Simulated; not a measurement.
Entries from a set of simulations; values are calculated unless marked as measured.

```
! title: Simulated STM of Ir(100)-(3x1)-Tl surface alloy
! method: plane-wave DFT, PBE-D3(BJ), built-in PAW; Tersoff-Hamann images (and 1 further level or step)
! program: unnamed code
! settings of one run: cutoff 420 eV, 8×22×1 k-mesh, Fermi-Dirac occupations, smearing width 0.05 eV, surface Ir(100)-(3x1)-Tl surface alloy, biases (-0.05, -0.4, -1.2, 0.05, 0.4, 1.2) V, heights (3, 5) Å
! cost: 4 runs, 8.6 min in all on 4 threads of Arm Neoverse V2, shared host (the runs of this entry)
! notes: The program’s warnings: xc potential rough in thin density. Windows of 0.1 eV or less hold few states of the mesh, so their images are sensitive to sampling. The in-plane cell was held at the value typed in, not relaxed. Spin-orbit coupling is left out, which matters for the bands of elements this heavy.
! work function: 4.69 eV
! filled states, sample bias -0.05 V, setpoint the mean density at 3 Å: corrugation 0.79 Å, highest over Tl
! filled states, sample bias -0.05 V, setpoint the mean density at 5 Å: corrugation 0.66 Å, highest over Tl
! filled states, sample bias -0.4 V, setpoint the mean density at 3 Å: corrugation 0.51 Å, highest over Tl
! filled states, sample bias -0.4 V, setpoint the mean density at 5 Å: corrugation 0.36 Å, highest over Tl
! filled states, sample bias -1.2 V, setpoint the mean density at 3 Å: corrugation 0.39 Å, highest over Tl
! filled states, sample bias -1.2 V, setpoint the mean density at 5 Å: corrugation 0.27 Å, highest over Tl
! empty states, sample bias +0.05 V, setpoint the mean density at 3 Å: corrugation 1.2 Å, highest over Tl
! empty states, sample bias +0.05 V, setpoint the mean density at 5 Å: corrugation 0.94 Å, highest over Tl
! empty states, sample bias +0.4 V, setpoint the mean density at 3 Å: corrugation 0.97 Å, highest over Tl
! empty states, sample bias +0.4 V, setpoint the mean density at 5 Å: corrugation 0.73 Å, highest over Tl
! empty states, sample bias +1.2 V, setpoint the mean density at 3 Å: corrugation 0.78 Å, highest over Tl
! empty states, sample bias +1.2 V, setpoint the mean density at 5 Å: corrugation 0.53 Å, highest over Tl
CELL_PARAMETERS angstrom
8.14587 0.00000 0.00000
0.00000 2.71529 0.00000
0.00000 0.00000 23.12400
ATOMIC_POSITIONS crystal
Ir 0.16667 0.50000 0.36758
Ir 0.50000 0.50000 0.36758
Ir 0.83333 0.50000 0.36758
Ir 0.00000 0.00000 0.45061
Ir 0.33333 0.00000 0.45061
Ir 0.66667 0.00000 0.45061
Ir 0.16667 0.50000 0.53335
Ir 0.50383 0.50000 0.53394
Ir 0.82950 0.50000 0.53394
Ir 0.00162 0.00000 0.61295
Ir 0.33172 0.00000 0.61295
Tl 0.66667 0.00000 0.64865
```

[Logs are printed without paths, hosts, clocks, repeated set-up lines and the standing remarks that a program may print on its own settings, such as how far it seeks lower states.]

[Hosts, paths, dates, database ids (printed as entryN), source tags and the programs' standing remarks are cut or masked in the printed files.]
